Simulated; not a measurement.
# From LDA to G0W0: CsH (rocksalt (001) film, 2 layers), part 2 of 2

How far does one-shot GW move the LDA gap of CsH (rocksalt (001) film, 2 layers)?

LDA, then G0W0 on it, plane waves, PAW. Known limits of the many-body steps: finite bands, screening cutoff and k mesh; no spin-orbit coupling in G0W0; screening cutoff under 40 eV in some runs.

So far. Step 2 (Relaxing the structure): The program's warnings for this run: xc potential rough in thin density. Step 3 (Bands along the symmetry lines): Over mesh and path the gap is 2.530 eV, direct, at k = (0.450, 0.000, 0.000). On the 4×4×1 mesh alone the same run gives 2.540 eV, so that mesh misses an edge of LDA: 2.540 − 2.530 = +0.010 eV. The program's warnings for this run: xc potential rough in thin density.

### Step 4. One-shot GW

G0W0 replaces the xc potential by a self-energy built once from the orbitals of the start. Levels are corrected in the window of bands that the input names, at points of the mesh.

This step: G0W0 on LDA, plane waves, PAW; PAW set soft_1.

File input.yaml:

```yaml
crystal:
  lattice:
    - [4.5085128368, 0.0, 0.0]
    - [0.0, 4.5085128368, 0.0]
    - [0.0, 0.0, 29.3]
  atoms:
    - { symbol: Cs, position: [0.0, 0.0, 0.4478882943] }
    - { symbol: H, position: [0.5, 0.5, 0.4520930611] }
    - { symbol: Cs, position: [0.5, 0.5, 0.5521117057] }
    - { symbol: H, position: [0.0, 0.0, 0.5479069389] }
  periodic: [true, true, false]
kpoints:
  mp_grid: { grid: [4, 4, 1] }
hamiltonian:
  xc: lda
  pseudopotentials: { kind: paw, paw: { folder: soft_1 }, xc_functional: pbe }
scf:
  occupations: { method: fixed }
  convergence: { dr2_threshold: 1.0e-10 }
gw:
  n_empty_bands: 708
  ecut_chi: 65.0
  qp_bands: [v2, c2]
  qp_kpoints: band_edges
  screening: { model: contour_deformation }
```

Launch:

```sh
$ dft run input.yaml --threads 2 --pin off --max-ram 92160MiB --backend cuda --events-out ev --progress --plain --runs-dir out --devices 1 --max-vram 13GiB
```

Numbers of over 12 decimals in the logs are rounded to 6 here.

The program printed:

```text
GPUs: using 1 of 1 available (devices: 1).
[...]
GPU FFT provider: cuFFT
GPU libraries: cuBLAS 13.8.2, cuFFT 12.4.0, cuSOLVER 12.3.4
Crystal: 4 atoms, lattice volume = 595.572 Å³
Basis set: ecut = 420 eV, 11681 PW (Γ)
Bands: 14, of which v1, the nominal top of the filled ones, is band 10 counted from 1 (9 counted from 0)
Symmetry: 16 space group operations
[...]
k-points: 6 of 16
[...]
GPU buffer pool allocated for 204800 grid points (all kernels)
[...]
SCF iter   1: F=—  HF=-11043.617857 eV  |F-HF|=—  |Δ(HF+E_count)|=         —  Δρ=2.00e-2  dr2=5.08e0  ethr=3.10e-3  ⟨swp⟩=7.0  Hψ=516  notcnv=0  defer=11
[...]
SCF iter   9: F=-11041.644074 eV  HF=-11041.644074 eV  |F-HF|=7.28e-12  |Δ(HF+E_count)|=  8.73e-10  Δρ=5.02e-8  dr2=1.54e-11  ethr=1.00e-12  ⟨swp⟩=13.3  Hψ=666  notcnv=0
SCF 1 converged in 9 iterations: F = -11041.644074 eV  dr2 = 1.54e-11
[...]
the band table was solved once the SCF had ended and its energy, with any forces and stress, was formed, with the checks that follow a solve (778 applications of the Hamiltonian). They found nothing against the state; the energy, forces and stress were not computed again (output.eigenvalues in the input reference)
[...]
G₀W₀ screening: q 1/6
[... further progress lines ...]
SCF converged after 9 iterations
Free energy (F): -11041.644074 eV
[...]
Internal energy: -11041.644074 eV  (E = F + TS)
E sigma→0 (E₀):  -11041.644074 eV
Fermi energy:    -3.399529 eV
[...]
--- Band table (eV; the first three rows and the last of 6) ---
  k-point 0: bands = [... 6 lower, -11.2870, -11.2870, -4.6881, -4.2790, -0.8597 (-0.8604°), -0.5469 (-0.5501°), -0.0502, 0.4878]
  k-point 1: bands = [... 6 lower, -11.4140, -11.2901, -4.1396, -3.8354, -0.7475 (-0.7476°), -0.2032 (-0.2049°), 0.1843, 0.4335]
  k-point 2: bands = [... 6 lower, -11.3301, -11.3301, -3.3995, -3.3995, -0.8035, -0.8035, 0.4413, 0.4413]
  k-point 5: bands = [... 6 lower, -11.6016, -11.6016, -4.1324, -4.1324, 0.1351, 0.1351, 1.4768, 1.4768]
  ° read free of the cell's end (the report's vacuum.weakly_bound_levels)
--- G₀W₀: contour deformation, 6 samples at zero and on the imaginary axis and 1 off it, 16 q-points, 708 empty bands' worth ---
  eigenvalues of the whole cell's RPA ε∞ on this k-mesh (on a slab, of 1 + 4πα/V) = 1.1509, 1.4660, 1.4660; static W/v taken at q = 0 is 0.778427
  gw.qp_kpoints: band_edges: 5 of 6 stored k-points solved, in 1 pass; an edge of the gap read off the rows below is read off those points alone
    valence top: of the k-points left out ik 5 came nearest to being solved in a further pass, in band 9 (counted from 1, as in the quasiparticle table): it holds the edge there only if its correction is more favourable than any solved in that band by at least 0.640 eV; those differ by 0.093 eV
    conduction bottom: of the k-points left out ik 5 came nearest to being solved in a further pass, in band 12 (counted from 1, as in the quasiparticle table): it holds the edge there only if its correction is more favourable than any solved in that band by at least 0.822 eV; those differ by 0.740 eV
  `?` marks the rows in doubt; gw_qp.tsv's column doubts and the gw_qp event give each row's grounds
    ik  band        ε_KS         Σx   Σc(E_QP)       V_xc       Z   E_QP_lin       E_QP  E_QP is
     0     9     -4.6881   -12.4475     2.0057    -9.0965  0.7246    -6.1602    -6.0336  root ?
     0    10     -4.2790   -12.8274     2.0621    -9.3569  0.7271    -5.8058    -5.6874  root ?
     0    11     -0.8597    -1.2689    -1.3562    -3.3229  0.8846    -0.1526    -0.1619  root
     0    12     -0.5469    -1.0761    -1.0812    -2.6823  0.8943    -0.0168    -0.0219  root
     1     9     -4.1396   -12.8821     1.8017    -9.7011  0.7417    -5.6149    -5.5188  root
     1    10     -3.8354   -13.1617     1.8903    -9.8458  0.7400    -5.3570    -5.2610  root
     1    11     -0.7475    -2.0718    -1.8694    -4.8858  0.8611     0.2171     0.1971  root
     1    12     -0.2032    -1.2418    -1.2552    -3.1154  0.8839     0.4233     0.4153  root
     2     9     -3.3995   -13.6973     1.7875   -10.4713  0.7495    -4.9185    -4.8380  root
     2    10     -3.3995   -13.6973     1.7875   -10.4713  0.7495    -4.9185    -4.8380  root
     2    11     -0.8035    -3.2131    -2.6198    -7.0664  0.8342     0.4695     0.4301  root
     2    12     -0.8035    -3.2131    -2.6198    -7.0664  0.8342     0.4695     0.4301  root
     3     9     -3.9515   -13.1775     1.8624    -9.9006  0.7416    -5.4603    -5.3659  root
     3    10     -3.7505   -13.3691     1.9228   -10.0044  0.7400    -5.2877    -5.1923  root
     3    11     -0.3918    -1.8480    -1.8517    -4.6441  0.8630     0.5736     0.5526  root
     3    12      0.0615    -1.7980    -1.7408    -4.3947  0.8623     0.9365     0.9173  root
     4     9     -3.7890   -13.2498     1.9082    -9.9072  0.7397    -5.3194    -5.2234  root
     4    10     -3.7890   -13.2498     1.9082    -9.9072  0.7397    -5.3194    -5.2234  root
     4    11     -0.1389    -3.2924    -2.7229    -7.2801  0.8278     1.1755     1.1259  root
     4    12     -0.1389    -3.2924    -2.7229    -7.2801  0.8278     1.1755     1.1259  root
```

The job ended after 30 s (1 × NVIDIA H100 80GB HBM3 (shared by 6 runs) with 2 threads of AMD EPYC 7R13 (Zen 3), shared host; peak memory 2.5 GiB).

This step gave:

```
bands summed                                    : 718
plane waves in the screening matrix             : 679
q-points in the mesh                            : 16
G0W0 gap over the corrected points              : 4.676 eV
k of the valence top                            : 0, -0.5, 0
k of the conduction bottom                      : 0, 0, 0
starting gap on the mesh                        : 2.540 eV
Z at the valence top                            : 0.7495
Z at the conduction bottom                      : 0.8846
least direct G0W0 gap over the corrected points : 5.268 eV
```

Over 5 of 6 irreducible mesh points the G0W0 gap is 4.676 eV, from k = (0.000, -0.500, 0.000) to k = Γ. The LDA gap of this run on the mesh is 2.540 eV. The two states that bound the G0W0 gap lie that far apart at the start, so the correction of the gap is 4.676 − 2.540 = +2.136 eV. The program marks 2 of the 20 corrected levels as in doubt (energies apart), neither edge state among them.

Labels follow the order of the start: v1 is the top filled band, c1 the lowest empty one; levels that stay degenerate share a row, the window can cut a multiplet, doubted levels are not marked in this list, bands outside the window were not corrected, and the list may be a part of the corrected levels. The levels before and after the correction (eV, zero at the valence-band top of each column):

```csv
,conduction bottom,valence top
Kohn-Sham,2.54,0.00
G0W0,4.68,0.00
```

```csv
,level,occupation,energy (eV)
Kohn-Sham,Γ v2,2,-1.289
Kohn-Sham,Γ v1,2,-0.879
Kohn-Sham,Γ c1,0,2.540
Kohn-Sham,Γ c2,0,2.853
Kohn-Sham,(0 -0.5 0) v2-v1,2,0.000
Kohn-Sham,(0 -0.5 0) c1-c2,0,2.596
G0W0,Γ v2,2,-1.196
G0W0,Γ v1,2,-0.849
G0W0,Γ c1,0,4.676
G0W0,Γ c2,0,4.816
G0W0,(0 -0.5 0) v2-v1,2,0.000
G0W0,(0 -0.5 0) c1-c2,0,5.268
```

The parts of the quasiparticle energy for the two states that bound the G0W0 gap, in eV on the run's own scale (QP = start + Σx + Σc − Vxc, with Σc at the quasiparticle energy):

```csv
edge,k,band,start,Σx,Σc,Vxc,Z,QP
valence top,"(0.000, -0.500, 0.000)",9,−3.400,−13.697,1.788,−10.471,0.750,−4.838
conduction bottom,Γ,11,−0.860,−1.269,−1.356,−3.323,0.885,−0.162
```

### Step 5. Spin-orbit coupling in LDA

This run has two-component orbitals with spin-orbit coupling.

This step: DFT, LDA with spin-orbit coupling, plane waves, PAW; PAW set soft_1.

File input.yaml:

```yaml
crystal:
  lattice:
    - [4.5085128368, 0.0, 0.0]
    - [0.0, 4.5085128368, 0.0]
    - [0.0, 0.0, 29.3]
  atoms:
    - { symbol: Cs, position: [0.0, 0.0, 0.4478882943] }
    - { symbol: H, position: [0.5, 0.5, 0.4520930611] }
    - { symbol: Cs, position: [0.5, 0.5, 0.5521117057] }
    - { symbol: H, position: [0.0, 0.0, 0.5479069389] }
  periodic: [true, true, false]
kpoints:
  mp_grid: { grid: [4, 4, 1] }
  band_path:
    path:
      - [0.0, 0.0, 0.0]
      - [0.5, 0.0, 0.0]
      - [0.5, 0.5, 0.0]
      - [0.0, 0.5, 0.0]
      - [0.45, 0.0, 0.0]
    npoints: 1
hamiltonian:
  xc: lda
  pseudopotentials: { kind: paw_fr, paw: { folder: soft_1 }, xc_functional: pbe }
scf:
  occupations: { method: fixed }
  n_extra_bands: 10
magnetization:
  noncollinear: true
  spin_orbit: true
output:
  eigenvalues: true
  forces: true
  stress: true
```

The program printed:

```text
[...]
GPUs: using 1 of 1 available (devices: 1).
[...]
non-collinear run that drives no moment, with spin-orbit: no starting moment large enough to seed its density (crystal.atoms[].spin), no starting occupations that ask for one, no magnetisation constraint and no magnetic field, so the semilocal B_xc is pinned to zero
[...]
GPU FFT provider: cuFFT
GPU libraries: cuBLAS 13.8.2, cuFFT 12.4.0, cuSOLVER 12.3.4
Crystal: 4 atoms, lattice volume = 595.572 Å³
Basis set: ecut = 420 eV, 11681 PW (Γ)
Bands: 30, of which v1, the nominal top of the filled ones, is band 20 counted from 1 (19 counted from 0)
Symmetry: 16 space group operations + 16 with time reversal
[...]
k-points: 6 of 16
Projection manifold: j_resolved (fully-relativistic pseudo-atomic orbitals)
[...]
GPU buffer pool allocated for 204800 grid points (all kernels)
[...]
SCF iter   1: F=—  HF=-11051.832099 eV  |F-HF|=—  |Δ(HF+E_count)|=         —  Δρ=2.00e-2  dr2=5.09e0  dr2_m=0.00e0 (ungated)  ethr=3.10e-3  |M|=0.00e0 ∫|m|=0.00e0 μB  |m|>n=0.0e0 m-floor=0.0e0 τ_xc=0.0e0  β_m=0.30  ⟨swp⟩=9.2  Hψ=503  notcnv=0  defer=34
[...]
spin=Noncollinear: Resta preconditioning applied to the charge; magnetization (m_x, m_y, m_z) channels mix plain (no charge-response kernel on spin).
SCF iter   2: F=—  HF=-11050.345629 eV  |F-HF|=—  |Δ(HF+E_count)|=    1.49e0  Δρ=9.46e-3  dr2=1.38e0  dr2_m=0.00e0 (ungated)  ethr=3.10e-3  |M|=0.00e0 ∫|m|=0.00e0 μB  |m|>n=0.0e0 m-floor=0.0e0 τ_xc=0.0e0  β_m=0.46  ⟨swp⟩=4.5  Hψ=211  notcnv=0  defer=32
[...]
SCF iter   7: F=-11049.850933 eV  HF=-11049.850933 eV  |F-HF|=1.00e-8  |Δ(HF+E_count)|=   1.13e-6  Δρ=2.33e-6  dr2=3.68e-8  dr2_m=0.00e0 (ungated)  ethr=5.00e-10  |M|=0.00e0 ∫|m|=0.00e0 μB  |m|>n=0.0e0 m-floor=0.0e0 τ_xc=0.0e0  ⟨swp⟩=27.7  Hψ=1133  notcnv=0
SCF 1 converged in 7 iterations: F = -11049.850933 eV  dr2 = 3.68e-8
[...]
SCF converged after 7 iterations
Magnetization: |M| = 0.0000 μB,  M = (+0.0000, +0.0000, +0.0000) μB
Absolute magnetization: 0.0000 μB (∫|m|)
  site 0: m = (+0.0000, +0.0000, +0.0000) μB, |m| = 0.0000 μB  (R = 1.21 Å)
  site 1: m = (+0.0000, +0.0000, +0.0000) μB, |m| = 0.0000 μB  (R = 1.21 Å)
  site 2: m = (+0.0000, +0.0000, +0.0000) μB, |m| = 0.0000 μB  (R = 1.21 Å)
  site 3: m = (+0.0000, +0.0000, +0.0000) μB, |m| = 0.0000 μB  (R = 1.21 Å)
Free energy (F): -11049.850933 eV
[...]
Internal energy: -11049.850933 eV  (E = F + TS)
E sigma→0 (E₀):  -11049.850933 eV
Fermi energy:    -3.401139 eV
[...]
--- Forces (eV/Å), atoms counted from 1 ---
  atom   1  Cs     0.00000000     0.00000000     0.00357024
  atom   2  H      0.00000000     0.00000000     0.00693952
  atom   3  Cs     0.00000000     0.00000000    -0.00357024
  atom   4  H      0.00000000     0.00000000    -0.00693952
  max |Σ_I F_I| component: 8.67e-19 eV/Å
--- 2D stress c σ (N/m, compression-positive) ---
       -1.125619       0.000000       0.000000
        0.000000      -1.125619       0.000000
        0.000000       0.000000       0.000000
  P = ½ c Tr σ = -1.1256 N/m
--- Band table (eV; the first three rows and the last of 6) ---
  k-point 0: bands = [... 16 lower, -4.6893, -4.6893, -4.2811, -4.2811, -0.8623 (-0.8630°), -0.8623 (-0.8630°), -0.5504 (-0.5535°), -0.5504 (-0.5535°), ... 6 higher]
  k-point 1: bands = [... 16 lower, -4.1399, -4.1399, -3.8375, -3.8375, -0.7499 (-0.7500°), -0.7499 (-0.7500°), -0.2088 (-0.2105°), -0.2088 (-0.2105°), ... 6 higher]
  k-point 2: bands = [... 16 lower, -3.4011, -3.4011, -3.4011, -3.4011, -0.8050, -0.8050, -0.8050, -0.8050, ... 6 higher]
  k-point 5: bands = [... 16 lower, -4.1355, -4.1355, -4.1355, -4.1355, 0.1318, 0.1318, 0.1318, 0.1318, ... 6 higher]
  ° read free of the cell's end (the report's vacuum.weakly_bound_levels)
```

Run time: 7.8 s. Hardware: 1 × NVIDIA H100 80GB HBM3 (shared by 6 runs) with 2 threads; peak memory 1 GiB.

This step gave:

- gap: 2.530 eV
- valence top at: k = (0.450, 0.000, 0.000)
- conduction bottom at: k = (0.450, 0.000, 0.000)
- least direct gap: 2.530 eV
- cell height: 29.30 Å
- thickness between outer atoms: 3.054 Å
- ionisation potential (top face): 3.394 eV
- electron affinity (top face): 0.8640 eV

Over mesh and listed points the gap is 2.530 eV, direct, at k = (0.450, 0.000, 0.000). On the 4×4×1 mesh alone the same run gives 2.539 eV, so that mesh misses an edge of LDA+SOC: 2.539 − 2.530 = +0.009 eV. LDA+SOC against LDA: 2.530 − 2.530 = +0.000 eV, with the same mesh, set of files (read in its fully relativistic form for the spin-orbit run) and cutoff, and both edges at the same k points. The spin-orbit run sees mesh and listed points alone, so its gap is an upper bound: the coupling can move an edge off these points, and the change over the zone, its sign included where it is small, is not known.

### Step 6. Side by side

Each gap is the least one over the points named; times are wall times on shared hosts, not benchmarks. A G0W0 time includes the run's own self-consistent start. Runs with listed points see these and the mesh alone, so an edge that moves elsewhere is missed. Rows marked * are further runs, not shown as steps, whose inputs differ from the G0W0 step on the same start in the columns given; solver thresholds can differ too.

```csv
level,mesh,"files, cutoff","bands summed, screening",points,gap (eV),valence top,conduction bottom,least direct gap (eV),time
LDA,4×4×1,"soft_1 PAW, 420 eV",-,mesh and path,2.530,"(0.450, 0.000, 0.000)","(0.450, 0.000, 0.000)",2.530,9.9 s
LDA+SOC,4×4×1,"soft_1 PAW, 420 eV",-,mesh and listed points,2.530,"(0.450, 0.000, 0.000)","(0.450, 0.000, 0.000)",2.530,7.8 s
G0W0@LDA*,4×4×1,"soft_1 PAW, 420 eV","302, 36 eV",5 of 6 irreducible mesh points,4.518,"(0.000, -0.500, 0.000)",Γ,5.153,14 s
G0W0@LDA,4×4×1,"soft_1 PAW, 420 eV","718, 65 eV",5 of 6 irreducible mesh points,4.676,"(0.000, -0.500, 0.000)",Γ,5.268,30 s
```

### Step 7. Results

| Item | Value |
| --- | --- |
| LDA gap over mesh and path | 2.530 eV, direct, at k = (0.450, 0.000, 0.000) |
| G0W0@LDA gap over 5 of 6 irreducible mesh points | 4.676 eV, from k = (0.000, -0.500, 0.000) to k = Γ |
| LDA+SOC gap over mesh and listed points | 2.530 eV |
| GW settings | 4×4×1 mesh, 708 empty bands, screening to 65 eV, PAW set soft_1 files |
| known limits | finite bands, screening cutoff and k mesh; no spin-orbit coupling in G0W0; screening cutoff under 40 eV in some runs |

Over 5 of 6 irreducible mesh points the G0W0 gap is 4.676 eV, from k = (0.000, -0.500, 0.000) to k = Γ. The LDA gap of this run on the mesh is 2.540 eV. The two states that bound the G0W0 gap lie that far apart at the start, so the correction of the gap is 4.676 − 2.540 = +2.136 eV. The valence state moves by −4.838 − (−3.400) = −1.438 eV and the conduction state by −0.162 − (−0.860) = +0.698 eV, on the run's own scale; with 302 bands the edge states move by −1.250 and +0.728 eV, so the split between the edges depends on the bands and cutoff. Over mesh and path, LDA puts the valence top at k = (0.450, 0.000, 0.000) and conduction bottom at k = (0.450, 0.000, 0.000), where no G0W0 correction was computed. The G0W0 gap over the whole zone is therefore not known from this run; at its settings it can only be equal to or under the 4.676 eV found, and no correction is carried over from another point. For the start itself the gap is 2.530 eV over mesh and path and 2.540 eV on the mesh of the G0W0 run. From 302 bands and 36 eV to 718 bands and 65 eV the gap moves by 4.676 − 4.518 = +0.158 eV; bands and screening cutoff rise together, so their parts are not told apart. Two runs can't test a law of convergence, so the limit is not known. LDA+SOC against LDA: 2.530 − 2.530 = +0.000 eV, with the same mesh, set of files (read in its fully relativistic form for the spin-orbit run) and cutoff, and both edges at the same k points. The spin-orbit run sees mesh and listed points alone, so its gap is an upper bound: the coupling can move an edge off these points, and the change over the zone, its sign included where it is small, is not known. What spin-orbit coupling does to the G0W0 levels was not computed, so no sum with the G0W0 gap is formed. For the G0W0 step: the program marks 2 of the 20 corrected levels as in doubt (energies apart), neither edge state among them. The G0W0 runs are scalar-relativistic. No pair of G0W0 runs that differ in the mesh alone is shown (4×4×1 is a supercell whose nearest images lie 18 Å apart), so the error from the mesh is not known here. G0W0 is shown with one set of atomic data (soft_1 PAW), so the error from the files is not known here. A screening cutoff under 40 eV is crude: G0W0@LDA with 302 bands at 36 eV.

[Paths, hosts, dates, memory and timing lines, banners, echoed tables and standing remarks are left out of the program output.]

[Logs are printed without paths, hosts, clocks, repeated set-up lines and the standing remarks that a program may print on its own settings, such as how far it seeks lower states.]

[Runs of the session that timed out or met a known fault of the program may be left out.]

[Cells called generated may have been cut or substituted from an entry of the Crystallography Open Database or the Materials Project.]

[Hosts, paths, dates, database ids (printed as entryN), source tags and the programs' standing remarks are cut or masked in the printed files.]
